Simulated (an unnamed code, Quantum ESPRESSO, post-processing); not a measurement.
# 5 layers of LiF(001) between Ag(100) leads: ballistic transmission, part 4 of 4

How well does the junction conduct in the ballistic limit? It is: 5 layers of LiF(001) between Ag(100) leads.

Quantum ESPRESSO 7.5; plane-wave DFT, PBE, GBRV ultrasoft pseudopotentials; cross-check by the unnamed code with PAW datasets.

So far. Step 2 (SCF with pw.x): The run needed 48 iterations to bring the estimated error under 1e-07 Ry; the largest force on any atom, held or free, is 0.41 eV/Å. Step 3 (The open system): At no point does T exceed the number of channels.

### 5. Cross-check with the unnamed code

As a check, the same structure is run in the unnamed code.

Level of this step: plane-wave DFT, PBE, unnamed-code PAW (unnamed code).

input.yaml

```yaml
crystal:
  lattice:
    - [2.9344931419, 0.0, 0.0]
    - [0.0, 2.9344931419, 0.0]
    - [0.0, 0.0, 46.4]
  atoms:
    - { symbol: Ag, position: [0.0, 0.0, 0.0] }
    - { symbol: Ag, position: [0.5, 0.5, 0.0447198276] }
    - { symbol: Ag, position: [0.0, 0.0, 0.0894396552] }
    - { symbol: Ag, position: [0.5, 0.5, 0.1341594828] }
    - { symbol: Ag, position: [0.0, 0.0, 0.1788793103] }
    - { symbol: Ag, position: [0.5, 0.5, 0.2235991379] }
    - { symbol: Ag, position: [0.0, 0.0, 0.2683189655] }
    - { symbol: Ag, position: [0.5, 0.5, 0.3130387931] }
    - { symbol: F, position: [0.5, 0.5, 0.3690732759] }
    - { symbol: Li, position: [0.0, 0.0, 0.3690732759] }
    - { symbol: F, position: [0.0, 0.0, 0.4121767241] }
    - { symbol: Li, position: [0.5, 0.5, 0.4121767241] }
    - { symbol: F, position: [0.5, 0.5, 0.4552801724] }
    - { symbol: Li, position: [0.0, 0.0, 0.4552801724] }
    - { symbol: F, position: [0.0, 0.0, 0.4983836207] }
    - { symbol: Li, position: [0.5, 0.5, 0.4983836207] }
    - { symbol: F, position: [0.5, 0.5, 0.541487069] }
    - { symbol: Li, position: [0.0, 0.0, 0.541487069] }
    - { symbol: Ag, position: [0.5, 0.5, 0.5975215517] }
    - { symbol: Ag, position: [0.0, 0.0, 0.6422413793] }
    - { symbol: Ag, position: [0.5, 0.5, 0.6869612069] }
    - { symbol: Ag, position: [0.0, 0.0, 0.7316810345] }
    - { symbol: Ag, position: [0.5, 0.5, 0.7764008621] }
    - { symbol: Ag, position: [0.0, 0.0, 0.8211206897] }
    - { symbol: Ag, position: [0.5, 0.5, 0.8658405172] }
    - { symbol: Ag, position: [0.0, 0.0, 0.9105603448] }
    - { symbol: Ag, position: [0.5, 0.5, 0.9552801724] }
kpoints:
  mp_grid: { grid: [8, 8, 1] }
hamiltonian:
  xc: pbe
scf:
  occupations: { method: fermi_dirac, width: 0.1 }
  convergence: { dr2_threshold: 1.0e-08 }
output:
  transmission: { leads: [[0, 2]], e_range: [-0.4, 0.4], de: 0.4, kmesh: [12, 12] }
  write_potential: true
  write_density: true
  volumetric_format: npy
```

Command:

```console
> dft run input.yaml --threads 4 --pin off --max-ram 8192MiB --backend cpu --events-out ev --progress --plain --runs-dir out
```

Numbers of over 12 decimals in the logs are rounded to 6 here.

The log of the run:

```text
Engine: dft, x86_64-unknown-linux-gnu
Pseudopotentials: kind: paw
Pseudopotential: Ag, paw, valence charge 19, recommended cutoff 420 eV (normal), Ag.paw
Pseudopotential: F, paw, valence charge 7, recommended cutoff 420 eV (normal), F.paw
Pseudopotential: Li, paw, valence charge 3, recommended cutoff 420 eV (normal), Li.paw
Functional definition: PBE
  parameter kappa = 0.804
  parameter beta = 0.066725
  exchange = pbe_x(kappa = kappa, mu = beta*pi^2/3)
  correlation = pbe_c(beta = beta)
Crystal: 27 atoms, lattice volume = 399.562 Å³
Basis set: ecut = 420 eV, 7655 PW (Γ)
Bands: 224, of which v1, the nominal top of the filled ones, is band 187 counted from 1 (186 counted from 0)
Symmetry: 16 space group operations
Space group: P4/mmm (ITA 123), of the structure as read, at distance tolerance 7.4e-5 Å
k-points: 15 of 64
Non-local potential: Ag, projectors of the file, l = 0: 3, l = 1: 2, l = 2: 2, l = 3: 1
Non-local potential: F, projectors of the file, l = 0: 2, l = 1: 2, l = 2: 1
Non-local potential: Li, projectors of the file, l = 0: 3, l = 1: 2, l = 2: 1
PAW form: soft (Blöchl's): semilocal exchange-correlation on the pseudo side does not see the compensation charge
PAW one-centre angular grid: Ag, 590 points (default); XC on 64 Gauss nodes
PAW one-centre angular grid: F, 110 points (default); XC on 64 Gauss nodes
PAW one-centre angular grid: Li, 110 points (default); XC on 64 Gauss nodes
Initial density: superposition of atomic densities (neutral atoms: chi_scale 0, normalization atom), corrected by the library's trained network
Initial wavefunctions: pseudopotential atomic-orbital guess
Functional: x = pbe(κ = 0.804, μ = 0.219515), c = pbe(β = 0.066725)
SCF iter   1: F=—  HF=-134118.926081 eV  |F-HF|=—  |Δ(HF+E_count)|=         —  Δρ=2.05e-3  dr2=1.47e0  ethr=1.77e-3  ⟨swp⟩=4.9  Hψ=10306  notcnv=0  defer=235
preconditioner: auto → LDOS  [metal: Δε(μ)=0.109 eV  Ē_g=11.523 eV  σ=0.100 eV  W_gap=0.27  n_scr=138 (ndim 8)  ℏωp=28.0 eV  f_vac=0.025  D(μ)=5.04/eV (n_scr^D=22)  β→1.0]
SCF iter   2: F=—  HF=-134118.915831 eV  |F-HF|=—  |Δ(HF+E_count)|=   1.02e-2  Δρ=2.06e-3  dr2=1.69e-2  ethr=3.94e-4  ⟨swp⟩=1.3  Hψ=3893  notcnv=0  defer=270
SCF iter   3: F=—  HF=-134118.912860 eV  |F-HF|=—  |Δ(HF+E_count)|=   2.97e-3  Δρ=1.22e-3  dr2=3.83e-3  ethr=4.53e-6  ⟨swp⟩=2.3  Hψ=4777  notcnv=0  defer=270
SCF iter   4: F=—  HF=-134118.911707 eV  |F-HF|=—  |Δ(HF+E_count)|=   1.15e-3  Δρ=1.97e-4  dr2=1.38e-4  ethr=1.03e-6  ⟨swp⟩=2.0  Hψ=4864  notcnv=0  defer=254
SCF iter   5: F=—  HF=-134118.911678 eV  |F-HF|=—  |Δ(HF+E_count)|=   2.85e-5  Δρ=6.20e-5  dr2=1.32e-5  ethr=3.69e-8  ⟨swp⟩=2.0  Hψ=3991  notcnv=0  defer=254
SCF iter   6: F=—  HF=-134118.911338 eV  |F-HF|=—  |Δ(HF+E_count)|=   3.41e-4  Δρ=2.50e-5  dr2=2.30e-6  ethr=3.53e-9  ⟨swp⟩=2.0  Hψ=4602  notcnv=0  defer=254
SCF iter   7: F=—  HF=-134118.911338 eV  |F-HF|=—  |Δ(HF+E_count)|=   5.64e-7  Δρ=8.57e-6  dr2=3.57e-7  ethr=6.15e-10  ⟨swp⟩=2.0  Hψ=4679  notcnv=0  defer=254
SCF iter   8: F=—  HF=-134118.911338 eV  |F-HF|=—  |Δ(HF+E_count)|=   6.24e-8  Δρ=3.64e-6  dr2=5.03e-8  ethr=9.58e-11  ⟨swp⟩=2.0  Hψ=4697  notcnv=0  defer=254
SCF iter   9: F=-134118.911338 eV  HF=-134118.911338 eV  |F-HF|=1.16e-9  |Δ(HF+E_count)|=   1.19e-8  Δρ=1.09e-6  dr2=3.31e-9  ethr=2.68e-12  ⟨swp⟩=10.5  Hψ=13173  notcnv=0
SCF 1 converged in 9 iterations: F = -134118.911338 eV  dr2 = 3.31e-9
  greatest PAW one-centre occupation: 1.000 electrons in one spin orbital (limit 2), on the Ag atom at site 20 (counted from 0), in its partial waves of l = 0
transmission: 164 of 1624 steps passed
transmission: 328 of 1624 steps passed
[...]
transmission: 1624 of 1624 steps passed
SCF converged after 9 iterations
Free energy (F): -134118.911338 eV
Harris-Foulkes:  -134118.911338 eV  (|F-HF|=1.16e-9)
Internal energy: -134118.738923 eV  (E = F + TS)
E sigma→0 (E₀):  -134118.825131 eV
Entropy (-TS):   -0.172415 eV (-6.386 meV/atom)
Fermi energy:    13.472146 eV
--- Per-component energies (eV) ---
  E_band       = -5380.110769
  E_kinetic    = 10107.043927
  E_local      = -162597.919923  (includes V_loc(G=0)·N_el)
  E_nonlocal   = 1563.525178
  E_hartree    = 78757.749288
  E_xc         = -3596.617330
  E_vxc        = -4574.863702  (∫ρ·V_xc dr)
  E_paw        = -67444.274103  (= ΣΔE_a)
  E_vpaw       = -7393.414757  (= ΣTr[D̂ρ^β])
  E_aug_tail   = 0.016271  (compensation charges beyond the density's cutoff)
  E_ewald      = 9091.737769
  E_smearing   = -0.172415  (= −TS)
  E_closure    = -0.000000  (closes the sum)
  Σ components = -134118.911338   (vs F -134118.911338, Δ=0.00e0)
--- Band table (eV; the first three rows and the last of 15) ---
  k-point 0: bands = [... 183 lower, 10.5875, 10.6675, 10.6675, 10.7168, 10.7168, 10.9412, 11.5795, 12.2816, ... 33 higher]
  k-point 1: bands = [... 183 lower, 10.5984, 10.6325, 10.6537, 10.6639, 11.0364, 11.5746, 12.1971, 12.8841, ... 33 higher]
  k-point 2: bands = [... 183 lower, 10.5861, 10.5877, 10.8274, 11.3406, 11.9274, 12.5769, 13.2814, 14.0308, ... 33 higher]
  k-point 14: bands = [... 183 lower, 15.7341, 16.1585, 16.1585, 16.6520, 16.6520, 17.2075, 17.2075, 17.8049, ... 33 higher]
--- Transmission ---
  basis      : 69 plane waves across, 58 finite elements along
  points     : 28, standing for a mesh of 12 x 12
  energies   : 3 from -0.400000 to 0.400000 eV about the Fermi level, 0.400000 eV apart; the leads are filled to 0.000000 eV, and channels, transmission and decay are at 0.000000 eV
  crystal 0  : Ag2, at the sites [0, 2], period 4.1500 Å, over 35.28 Å; its Hamiltonian steps by up to 5.8 meV
    offset         : up to 0.0000 Å between an atom of the period and one for which it stands
    channels       : 9.236111e-1 a spin
    conductance    : none, the energies end too early or step too widely for 300 K: set another output.transmission.e_range or a lower de, or, where they end at an eighth of basis.ecutwfc, a higher one
    slowest decay  : 0.1070 /Å at (0.4167, 0.4167)
  junction   : crystal 0 to crystal 0, -1.74 to 40.51 Å
    transmission   : 1.152433e-7 a spin
    conductance    : none, the energies end too early or step too widely for 300 K: set another output.transmission.e_range or a lower de, or, where they end at an eighth of basis.ecutwfc, a higher one
```

The job ended after 37 s (4 threads of Intel Xeon Platinum 8259CL at 2.50GHz (Skylake/Cascade Lake), shared host; peak memory 2.2 GiB).

Numbers from this step:

```
free energy                                  : -134118.9113 eV
energy at zero smearing                      : -134118.8251 eV
smearing term TS                             : 0.1724 eV
Fermi energy                                 : 13.47 eV
symmetry operations                          : 16
transmission at the Fermi level, one spin    : 1.15e-7
step of the lead's Hamiltonian over a period : 5.8 meV
```

Per spin; mean over the k mesh across the current. The transmission, zone mean by energy, zero at the Fermi level:

```
energy (eV)  transmission, zone mean
     -0.400                   9.2e-8
      0.000                   1.2e-7
      0.400                   1.1e-7
```

Per spin; mean over the k mesh across the current. Open channels, zone mean against energy, zero at the Fermi level:

```
energy (eV)  open channels, zone mean
     -0.400                     0.896
      0.000                     0.924
      0.400                     0.951
```

The unnamed code finds T = 1.2e-7 against pwcond's 1.2e-7.

### 6. All levels side by side

All levels:

```
                   step  T at the Fermi level (per spin)  conductance (G0)  r.m.s. T(E) from the first  CPU time of the step (s)  peak memory (GiB)
                unnamed                          1.15e-7                 -                           0                     137.4              2.245
                 pwcond                          1.18e-7           1.18e-7                     5.01e-9                         -                  -
pwcond, changed setting                          1.18e-7           1.18e-7                     4.95e-9                         -                  -
```

Per spin; mean over the k mesh across the current. Table of transmission, zone mean by energy, zero at the Fermi level:

```
energy (eV)  unnamed  pwcond  pwcond, changed setting
     -0.400  9.2e-8  9.9e-8                   9.9e-8
      0.000  1.2e-7  1.2e-7                   1.2e-7
      0.400  1.1e-7  1.2e-7                   1.2e-7
```

### 7. By hand

The Landauer sum over the mesh, Σ w T = 0.0556 × 4e-07 + 0.0278 × 6e-07 + 0.0278 × 5e-07 + … = 1.22e-7.

G = 1.18e-07 × 77.48 µS = 9.16e-06 µS a cell. Times the area of 8.611 Å², the resistance-area product is A/G = 9.4e6 fΩ m², the leads' contact resistance included.

Free electrons at 1 an atom (4 atoms in 71.5 Å³) have k_F = 1.183 1/Å and offer A k_F²/4π = 0.96 channels per spin; the lead has 0.92 on this mesh.

### 8. Summary of results

| Quantity | Value |
| --- | --- |
| conductance from T at the Fermi level, a cell (G₀ = 2e²/h) | 1.2e-7 G₀ |
| conductance per area | 1.1e-4 S/μm² |
| lead channels per spin | 0.92 |
| the same conductance by the unnamed code | 1.2e-7 G₀ |

In words: The junction conducts 1.2e-7 G₀ a cell at the Fermi level (PBE, GBRV ultrasoft). At the Fermi level the junction passes 1.3e-5 % of what the leads offer, the tunnelling regime. At the Fermi level pwcond and the unnamed code differ by 2.6 %, a close match. Points with over 2.5 times the mean carry 57 % of T, so the mean leans on few points, and the mesh was not tested. Over -0.4 to 0.4 eV, T lies between 9.9e-8 and 1.2e-7 per spin. The geometry is as built, not relaxed, and the leads are short. A semilocal barrier gap is too small, so real barriers mostly pass less.

[Logs are printed without paths, hosts, clocks, repeated set-up lines and the standing remarks that a program may print on its own settings, such as how far it seeks lower states.]

[Hosts, paths, dates, database ids (printed as entryN), source tags and the programs' standing remarks are cut or masked in the printed files.]

[Maps of the electrostatic potential energy from the unnamed code leave out the sawtooth potential of an applied field or a dipole correction, so their vacuum need not be flat; planar profiles and work functions include it.]
